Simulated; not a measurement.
# Current across vacuum gaps: Au(100) / 4.75 Å vacuum / Au(100) and others, part 2 of 2

The current across several gaps between the same faces, first Au(100) / 4.75 Å vacuum / Au(100).

unnamed code; plane-wave DFT, PBEsol, PAW files; density and current solved under bias between two reservoirs (Landauer), atoms on ideal sites.

So far, I/V at the lowest positive bias, per cell (G₀): step 2 (gap of 4.75 Å) 0.0555.

**3. The sweep at 6.5 Å, gap 6.5 A, plane to plane**

The gap changes to 6.5 Å.

The cell differs from the one that the last finished run ended in (c 63.611 → 65.361 Å).

Contents of input.yaml:

```yaml
crystal:
  lattice:
    - [2.8837582304, 0.0, 0.0]
    - [0.0, 2.8837582304, 0.0]
    - [0.0, 0.0, 65.36075]
  atoms:
    - { symbol: Au, position: [0.0, 0.0, 0.1070979143] }
    - { symbol: Au, position: [0.5, 0.5, 0.1382959192] }
    - { symbol: Au, position: [0.0, 0.0, 0.1694939241] }
    - { symbol: Au, position: [0.5, 0.5, 0.200691929] }
    - { symbol: Au, position: [0.0, 0.0, 0.2318899339] }
    - { symbol: Au, position: [0.5, 0.5, 0.2630879389] }
    - { symbol: Au, position: [0.0, 0.0, 0.2942859438] }
    - { symbol: Au, position: [0.5, 0.5, 0.3254839487] }
    - { symbol: Au, position: [0.0, 0.0, 0.3566819536] }
    - { symbol: Au, position: [0.5, 0.5, 0.3878799585] }
    - { symbol: Au, position: [0.0, 0.0, 0.4190779635] }
    - { symbol: Au, position: [0.5, 0.5, 0.4502759684] }
    - { symbol: Au, position: [0.5, 0.5, 0.5497240316] }
    - { symbol: Au, position: [0.0, 0.0, 0.5809220365] }
    - { symbol: Au, position: [0.5, 0.5, 0.6121200415] }
    - { symbol: Au, position: [0.0, 0.0, 0.6433180464] }
    - { symbol: Au, position: [0.5, 0.5, 0.6745160513] }
    - { symbol: Au, position: [0.0, 0.0, 0.7057140562] }
    - { symbol: Au, position: [0.5, 0.5, 0.7369120611] }
    - { symbol: Au, position: [0.0, 0.0, 0.7681100661] }
    - { symbol: Au, position: [0.5, 0.5, 0.799308071] }
    - { symbol: Au, position: [0.0, 0.0, 0.8305060759] }
    - { symbol: Au, position: [0.5, 0.5, 0.8617040808] }
    - { symbol: Au, position: [0.0, 0.0, 0.8929020857] }
kpoints:
  mp_grid: { grid: [7, 7, 1] }
hamiltonian:
  xc: pbesol
scf:
  occupations: { method: fermi_dirac, width: 0.1 }
  max_iter: 80
output:
  current_voltage:
    leads: [[5, 7], [17, 19]]
    bias: [0.6]
    kmesh: [14, 14]
    de: 0.036
    electrode_ends: [11, 12]
  write_potential: true
  write_density: true
  volumetric_format: npy
```

The run is started by

```
$ dft run input.yaml --threads 8 --pin off --max-ram 15360MiB --backend cpu --events-out ev --progress --plain --runs-dir out
```

Numbers of over 12 decimals in the logs are rounded to 6 here.

The log of the run:

```text
[...]
Crystal: 24 atoms, lattice volume = 543.544 Å³
Basis set: ecut = 420 eV, 10567 PW (Γ)
Bands: 274, of which v1, the nominal top of the filled ones, is band 228 counted from 1 (227 counted from 0)
Symmetry: 16 space group operations
[...]
k-points: 10 of 49
[...]
k-point 2: bands = [... 224 lower, 12.2869, 12.2869, 12.2942, 12.2942, 12.5535, 12.5601, 13.4507, 13.4607, ... 42 higher]
  k-point 9: bands = [... 224 lower, 16.1090, 16.1092, 16.6761, 16.6778, 16.6832, 16.6836, 17.2292, 17.2312, ... 42 higher]
--- Current–voltage curve ---
[...]
electrodes : end at 29.43 and 35.93 Å
  density    : 287 bands, filled at a thermal energy of 1.000e-1 eV; current at 300 K
[...]
At 0 V the conductance is 9.1200e-8 S, 1.0967e12 S/m².
[key lines of the parts left out:]
SCF converged after 8 iterations
Free energy (F): -312168.283656 eV
Fermi energy:    14.001896 eV
```

The job ended after 3.4 min (8 threads of Arm Neoverse V1, shared host; peak memory 7 GiB).

Numbers from this step:

```yaml
free_energy: -312168.2837 eV
energy_at_zero_smearing: -312168.1819 eV
fermi_energy: 14.00 eV
conductance_at_0_v: 1.10e12 S/m²
conductance_at_0_v_per_cell: 0.001177 G₀
current_at_0p6_v: 5.60e-8 A
voltage_drop_at_0p6_v: 0.5965 V
i_v_at_the_lowest_positive_bias_per_cell: 0.001205 G₀
```

Cell area 8.316 Å². The current through one cell, I by bias:

| bias (V) | current through one cell, I (nA) |
| --- | --- |
| 0.000 | 0 |
| 0.600 | 56.0 |

I/V at 0.6 V is 0.001205 G0 per cell, against 0.05553 at 4.75 Å.

**4. The sweep at 3.25 Å, gap 3.25 A, plane to plane**

The gap changes to 3.25 Å.

The cell differs from the one that the last finished run ended in (c 65.361 → 62.111 Å).

Contents of input.yaml:

```yaml
crystal:
  lattice:
    - [2.8837582304, 0.0, 0.0]
    - [0.0, 2.8837582304, 0.0]
    - [0.0, 0.0, 62.11075]
  atoms:
    - { symbol: Au, position: [0.0, 0.0, 0.1127019075] }
    - { symbol: Au, position: [0.5, 0.5, 0.1455323756] }
    - { symbol: Au, position: [0.0, 0.0, 0.1783628438] }
    - { symbol: Au, position: [0.5, 0.5, 0.2111933119] }
    - { symbol: Au, position: [0.0, 0.0, 0.2440237801] }
    - { symbol: Au, position: [0.5, 0.5, 0.2768542483] }
    - { symbol: Au, position: [0.0, 0.0, 0.3096847164] }
    - { symbol: Au, position: [0.5, 0.5, 0.3425151846] }
    - { symbol: Au, position: [0.0, 0.0, 0.3753456527] }
    - { symbol: Au, position: [0.5, 0.5, 0.4081761209] }
    - { symbol: Au, position: [0.0, 0.0, 0.441006589] }
    - { symbol: Au, position: [0.5, 0.5, 0.4738370572] }
    - { symbol: Au, position: [0.5, 0.5, 0.5261629428] }
    - { symbol: Au, position: [0.0, 0.0, 0.558993411] }
    - { symbol: Au, position: [0.5, 0.5, 0.5918238791] }
    - { symbol: Au, position: [0.0, 0.0, 0.6246543473] }
    - { symbol: Au, position: [0.5, 0.5, 0.6574848154] }
    - { symbol: Au, position: [0.0, 0.0, 0.6903152836] }
    - { symbol: Au, position: [0.5, 0.5, 0.7231457517] }
    - { symbol: Au, position: [0.0, 0.0, 0.7559762199] }
    - { symbol: Au, position: [0.5, 0.5, 0.7888066881] }
    - { symbol: Au, position: [0.0, 0.0, 0.8216371562] }
    - { symbol: Au, position: [0.5, 0.5, 0.8544676244] }
    - { symbol: Au, position: [0.0, 0.0, 0.8872980925] }
kpoints:
  mp_grid: { grid: [7, 7, 1] }
hamiltonian:
  xc: pbesol
scf:
  occupations: { method: fermi_dirac, width: 0.1 }
  max_iter: 80
output:
  current_voltage:
    leads: [[5, 7], [17, 19]]
    bias: [0.6]
    kmesh: [14, 14]
    de: 0.036
    electrode_ends: [11, 12]
  write_potential: true
  write_density: true
  volumetric_format: npy
```

The log of the run:

```text
[...]
Crystal: 24 atoms, lattice volume = 516.517 Å³
Basis set: ecut = 420 eV, 10043 PW (Γ)
Bands: 274, of which v1, the nominal top of the filled ones, is band 228 counted from 1 (227 counted from 0)
Symmetry: 16 space group operations
[...]
k-points: 10 of 49
[...]
k-point 2: bands = [... 224 lower, 13.2399, 13.2942, 13.2957, 13.3057, 13.4020, 13.7406, 14.2841, 14.6716, ... 42 higher]
  k-point 9: bands = [... 224 lower, 17.0973, 17.1196, 17.5993, 17.6424, 17.7125, 17.7377, 18.1532, 18.2888, ... 42 higher]
--- Current–voltage curve ---
[...]
electrodes : end at 29.43 and 32.68 Å
  density    : 286 bands, filled at a thermal energy of 1.000e-1 eV; current at 300 K
[...]
At 0 V the conductance is 4.5913e-5 S, 5.5210e14 S/m².
[key lines of the parts left out:]
SCF converged after 8 iterations
Free energy (F): -312168.749302 eV
Fermi energy:    15.007596 eV
```

Wall time 3.1 min (8 threads); peak memory 6.7 GiB; 21 min of CPU time.

This step gave:

* free energy: -312168.7493 eV
* energy at zero smearing: -312168.6528 eV
* Fermi energy: 15.01 eV
* conductance at 0 V: 5.52e14 S/m²
* conductance at 0 V per cell: 0.5926 G₀
* current at 0.6 V: 2.74e-5 A
* voltage drop at 0.6 V: 0.2730 V
* I/V at the lowest positive bias, per cell: 0.5902 G₀

Cell area 8.316 Å². Current through one cell, I against bias:

| bias (V) | current through one cell, I (μA) |
| --- | --- |
| 0.000 | 0 |
| 0.600 | 27.4 |

I/V at 0.6 V is 0.5902 G0 per cell, against 0.001205 at 6.5 Å.

By hand for the two widest gaps: β = ln(0.0555/0.00121) / (6.5 − 4.75) Å = 2.19 Å⁻¹, and ħ²β²/8m = 0.9525 eV Å² × β² = 4.56 eV.

**5. All levels side by side**

Times are for 8 threads of Arm Neoverse V1, shared host. The series side by side:

| no. | gap (A, plane to plane) | I/V at the lowest positive bias, per cell (G₀) | current at 0.6 V (A) | time | memory (GiB) |
| --- | --- | --- | --- | --- | --- |
| 1 | 3.25 | 0.5902 | 2.74e-5 | 3.1 min | 6.7 |
| 2 | 4.75 | 0.05553 | 2.58e-6 | 3.3 min | 7.3 |
| 3 | 6.5 | 0.001205 | 5.60e-8 | 3.4 min | 7.0 |

The runs together. The transmission per spin at 0 V, zone mean by energy, zero at the Fermi level:

| energy (eV) | 3.25 | 4.75 | 6.5 |
| --- | --- | --- | --- |
| -0.288 | 0.574 | 0.0485 | 9.1e-4 |
| -0.252 | 0.576 | 0.0494 | 9.4e-4 |
| -0.216 | 0.579 | 0.0501 | 9.7e-4 |
| -0.180 | 0.581 | 0.0509 | 1.0e-3 |
| -0.144 | 0.583 | 0.0518 | 0.00103 |
| -0.108 | 0.585 | 0.0526 | 0.00106 |
| -0.072 | 0.588 | 0.0535 | 0.00110 |
| -0.036 | 0.590 | 0.0544 | 0.00114 |
| 0.000 | 0.592 | 0.0553 | 0.00118 |
| 0.036 | 0.595 | 0.0562 | 0.00122 |
| 0.072 | 0.598 | 0.0572 | 0.00126 |
| 0.108 | 0.601 | 0.0583 | 0.00130 |
| 0.144 | 0.605 | 0.0594 | 0.00135 |
| 0.180 | 0.610 | 0.0605 | 0.00140 |
| 0.216 | 0.618 | 0.0622 | 0.00146 |
| 0.252 | 0.601 | 0.0621 | 0.00150 |
| 0.288 | 0.610 | 0.0631 | 0.00155 |

**6. Results**

```
I/V at 0.6 V, gap 3.25 Å                      : 0.5902 G0 per cell
I/V at 0.6 V, gap 4.75 Å                      : 0.05553 G0 per cell
I/V at 0.6 V, gap 6.5 Å                       : 0.001205 G0 per cell
decay constant β over all gaps                : 1.91 Å⁻¹
decay constant β between the two widest gaps  : 2.19 Å⁻¹
apparent barrier ħ²β²/8m from the widest gaps : 4.56 eV
```

Between the two widest gaps the current (at 0.6 V) falls by a factor of 8.9 per ångström (β = 2.2 Å⁻¹), an apparent barrier of 4.6 eV. The gaps are counted from plane to plane of nuclei. Over all gaps β is 1.9 Å⁻¹, lower, since the current saturates towards contact (0.59 G0 per cell at 3.25 Å). An apparent barrier under the work function is expected while the two surface potentials overlap. At 0.6 V the share of the bias that falls between the cuts in the two leads rises from 45 % at 3.25 Å to 99.4 % at 6.5 Å. On every other k-point the current at 3.25 Å differs by up to 5.4 % (at 0.6 V), a sign, though no proof, that the mesh serves. Spin-orbit coupling is left out, which matters for Au.

[Logs are printed without paths, hosts, clocks, repeated set-up lines and the standing remarks that a program may print on its own settings, such as how far it seeks lower states.]

[Hosts, paths, dates, database ids (printed as entryN), source tags and the programs' standing remarks are cut or masked in the printed files.]
